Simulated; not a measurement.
# HfSeS monolayer, Janus: modes against uniaxial strain along the armchair direction, normal to a, with the width clamped, part 2 of 2

Aim: how do the optical modes of HfSeS monolayer, Janus shift and split under this strain?

DFT LDA, scalar-relativistic, plane waves, PAW; PAW set soft_1.

So far, highest optical mode at the zone centre (no LO-TO term) (cm⁻¹): step 5 (modes at rest) 312; step 7 (strain 5 %) 297.

## Step 8: A member of the series: uniaxial strain of -3 % along the armchair direction, normal to a, with the width clamped

The cell takes a uniaxial strain of -3 % along the armchair direction, normal to a, with the width clamped. The cell is held, and the atoms relax in it.

input.yaml reads:

```yaml
crystal:
  lattice:
    - [3.6190735974, 0.0, 0.0]
    - [-1.8095367987, 3.0401833834, 0.0]
    - [0.0, 0.0, 30.0]
  atoms:
    - { symbol: Hf, position: [-0.0003957943, -0.0007915886, 0.3347525585] }
    - { symbol: S, position: [0.3352852487, 0.6705704975, 0.3814159306] }
    - { symbol: Se, position: [0.6651105456, 0.3302210912, 0.2804981776] }
  periodic: [true, true, false]
kpoints:
  mp_grid: { grid: [12, 12, 1] }
hamiltonian:
  xc: lda
  pseudopotentials: { kind: paw, paw: { folder: soft_1 }, xc_functional: pbe }
scf:
  occupations: { method: gaussian, width: 0.02 }
output:
  forces: true
  stress: true
  eigenvalues: true
relax:
  adjacent_minimum: "off"
  f_tol: 0.001
  max_steps: 60
```

On the command line:

```console
$ dft run input.yaml --threads 8 --pin off --max-ram 16384MiB --backend cpu --events-out ev --progress --plain --runs-dir out
```

The job ended after 37 s (8 threads of Arm Neoverse V1, shared host; peak memory 1 GiB; 4.8 min of CPU time).

Relaxation path:

| step | energy less that of the first step (eV) | largest force component (eV/Å) |
| --- | --- | --- |
| 1 | 0.0000 | 0.1074 |
| 2 | 0.0005 | 0.1743 |
| 3 | -0.0011 | 0.0127 |
| 4 | -0.0012 | 0.0062 |
| 5 | -0.0012 | 0.0020 |
| 6 | -0.0012 | 0.0003 |

Relaxation step 2 was tried and not accepted.

Forces are held to the 2 operations that the run works with; a distortion that breaks them can't arise in this run.

The atoms that moved most (Å):

| atom | dx | dy | dz | length |
| --- | --- | --- | --- | --- |
| S2 | 0.000 | 0.007 | 0.008 | 0.011 |
| Se3 | 0.000 | -0.005 | -0.008 | 0.009 |

The relaxed structure:

```cif
data_structure
_symmetry_space_group_name_H-M 'P 1'
_symmetry_Int_Tables_number 1
_cell_length_a 3.6191
_cell_length_b 3.5380
_cell_length_c 30.0000
_cell_angle_alpha 90.000
_cell_angle_beta 90.000
_cell_angle_gamma 120.761
_cell_volume 330.08
loop_
_atom_site_label
_atom_site_type_symbol
_atom_site_fract_x
_atom_site_fract_y
_atom_site_fract_z
_atom_site_occupancy
Hf1 Hf 0.99934 0.99868 0.33474 1
S2 S 0.33638 0.67276 0.38169 1
Se3 Se 0.66428 0.32856 0.28023 1
```

Numbers from this step:

```yaml
gap_on_the_k_mesh: 0.1892 eV
area_per_atom: 3.668 Å²
```

The largest force component left is 0.40 meV/Å.

## Step 9: Zone-centre modes of the member: uniaxial strain of -3 % along the armchair direction, normal to a, with the width clamped

The zone-centre modes follow for uniaxial strain of -3 % along the armchair direction, normal to a, with the width clamped.

input.yaml, the sections that differ from step 8:

```yaml
crystal:
  lattice:
    - [3.6190735974, 0.0, 0.0]
    - [-1.8095367987, 3.0401833834, 0.0]
    - [0.0, 0.0, 30.0]
  atoms:
    - { symbol: Hf, position: [-0.0006607428, -0.0013214856, 0.3347444788] }
    - { symbol: S, position: [0.3363787365, 0.672757473, 0.3816915666] }
    - { symbol: Se, position: [0.6642820064, 0.3285640128, 0.2802306212] }
  periodic: [true, true, false]
output:
  eigenvalues: true
phonons:
  method: dfpt
# kpoints, hamiltonian, scf: as in step 8
# relax: removed
```

It took 72 s on 8 threads; peak memory 1.8 GiB.

Numbers from this step:

* sum-rule residual before enforcement: 3.57e-5 eV/Å²
* highest optical mode at the zone centre (no LO-TO term): 322.0 cm⁻¹
* lowest optical zone-centre mode: 105.8 cm⁻¹

Without the LO-TO term. Patterns of degenerate modes are one choice out of their space. The modes at Γ (shares of kinetic energy by element, %):

| mode | frequency (cm⁻¹) | symmetry | Hf % | S % | Se % |
| --- | --- | --- | --- | --- | --- |
| 1 | 0.0 | acoustic | 62 | 11 | 27 |
| 2 | 0.0 | acoustic | 62 | 11 | 27 |
| 3 | 0.0 | acoustic | 62 | 11 | 27 |
| 4 | 105.8 | A' | 35 | 3 | 62 |
| 5 | 106.0 | A'' | 35 | 3 | 62 |
| 6 | 228.1 | A' | 23 | 4 | 72 |
| 7 | 231.5 | A' | 3 | 85 | 12 |
| 8 | 232.1 | A'' | 3 | 86 | 10 |
| 9 | 322.0 | A' | 15 | 85 | 0 |

The lowest optical mode is real, 106 cm⁻¹, and the highest lies at 322.0 cm⁻¹.

## Step 10: All members side by side

The members are set side by side, also those not shown above.

Energies are extrapolated to zero smearing, and E0 is that at rest; the cell is clamped and the atoms are relaxed. State of the crystal along the series:

| strain (%) | E - E0 (meV/atom) | gap on mesh (eV) |
| --- | --- | --- |
| -3 | 8.844 | 0.1892 |
| -2 | 3.878 | 0.3043 |
| -1 | 0.9573 | 0.4161 |
| 0 | 0 | 0.5244 |
| 1 | 0.9333 | 0.5551 |
| 2 | 3.675 | 0.5849 |
| 3 | 8.143 | 0.6137 |
| 4 | 14.27 | 0.6418 |
| 5 | 21.95 | 0.669 |

Optical modes are counted from below at rest and tracked from member to member by their patterns, and modes that stay within 0.3 cm⁻¹ of each other stand once; labels, where given, are those at rest, then, where named, those of the strained cell; the cell is clamped and the atoms are relaxed. Optical modes along the series:

| strain (%) | optical mode 1 E to A' single part (cm⁻¹) | optical mode 2 E to A'' single part (cm⁻¹) | optical mode 3 A1 to A' (cm⁻¹) | optical mode 4 E to A' single part (cm⁻¹) | optical mode 5 E to A'' single part (cm⁻¹) | optical mode 6 A1 to A' (cm⁻¹) |
| --- | --- | --- | --- | --- | --- | --- |
| -3 | 105.8 | 106 | 228.1 | 231.5 | 232.1 | 322 |
| -2 | 107.7 | 107.4 | 226.3 | 231.6 | 231.6 | 318.7 |
| -1 | 108.8 | 108.4 | 224.5 | 231.4 | 231.2 | 315.5 |
| 0 | 109.1 | 109.1 | 222.7 | 230.7 | 230.7 | 312.2 |
| 1 | 108.8 | 109.4 | 220.8 | 229.8 | 230.3 | 309 |
| 2 | 107.8 | 109.5 | 219 | 228.6 | 229.9 | 305.9 |
| 3 | 106.3 | 109.4 | 217.1 | 227 | 229.4 | 302.8 |
| 4 | 104.3 | 109.1 | 215.3 | 225.3 | 228.9 | 299.7 |
| 5 | 101.8 | 108.6 | 213.5 | 223.3 | 228.5 | 296.8 |

Value and slope at zero strain of a cubic (a lower polynomial where under five rows exist) through the rows within 2 % of rest. Slopes at rest:

| mode | frequency (cm⁻¹) | shift per percent of strain (cm⁻¹) |
| --- | --- | --- |
| optical mode 1 E to A' single part | 109.1 | -0.01 |
| optical mode 2 E to A'' single part | 109.1 | 0.48 |
| optical mode 3 A1 to A' | 222.7 | -1.85 |
| optical mode 4 E to A' single part | 230.7 | -0.82 |
| optical mode 5 E to A'' single part | 230.7 | -0.41 |
| optical mode 6 A1 to A' | 312.2 | -3.23 |

## Step 11: What came out

```yaml
members: 9
highest_optical_mode_at_the_zone_centre_no_lo_to_term_at_rest: 312.2 cm⁻¹
optical_mode_3_a1_to_a_shift_per_percent: -1.85 cm⁻¹
optical_mode_4_e_to_a_single_part_shift_per_percent: -0.82 cm⁻¹
optical_mode_5_e_to_a_single_part_shift_per_percent: -0.41 cm⁻¹
optical_mode_6_a1_to_a_shift_per_percent: -3.23 cm⁻¹
```

In words: The strain lowers the symmetry: the level at 230.7 cm⁻¹ splits, into 223.3 and 228.5 cm⁻¹ at +5 %. Within 2 % of rest optical mode 1 E to A' single part, optical mode 2 E to A'' single part and optical mode 4 E to A' single part bend away from a straight line, so a single slope holds only near rest. The fastest shift in the table of slopes is -3.2 cm⁻¹ for each percent (optical mode 6 A1 to A'). The width is clamped, so the contraction across the strain that a free sheet shows is left out. These are harmonic frequencies at zero temperature: anharmonic shifts, linewidths and thermal expansion are left out. Spin-orbit coupling is left out, which can matter for the heavy elements here. The starting cell was built on a prototype and not taken from a measurement. The PAW files were made for PBE; the program adapts parts of them to the functional of the run, but their partial waves stay those of PBE, an approximation that was not tested in this session. Only the zone centre was solved, so an instability at another wavevector cannot show here. In a sheet the LO-TO splitting vanishes at the zone centre, so no such term is missing here.

[Logs are printed without paths, hosts, clocks, repeated set-up lines and the standing remarks that a program may print on its own settings, such as how far it seeks lower states.]

[Hosts, paths, dates, database ids (printed as entryN), source tags and the programs' standing remarks are cut or masked in the printed files.]
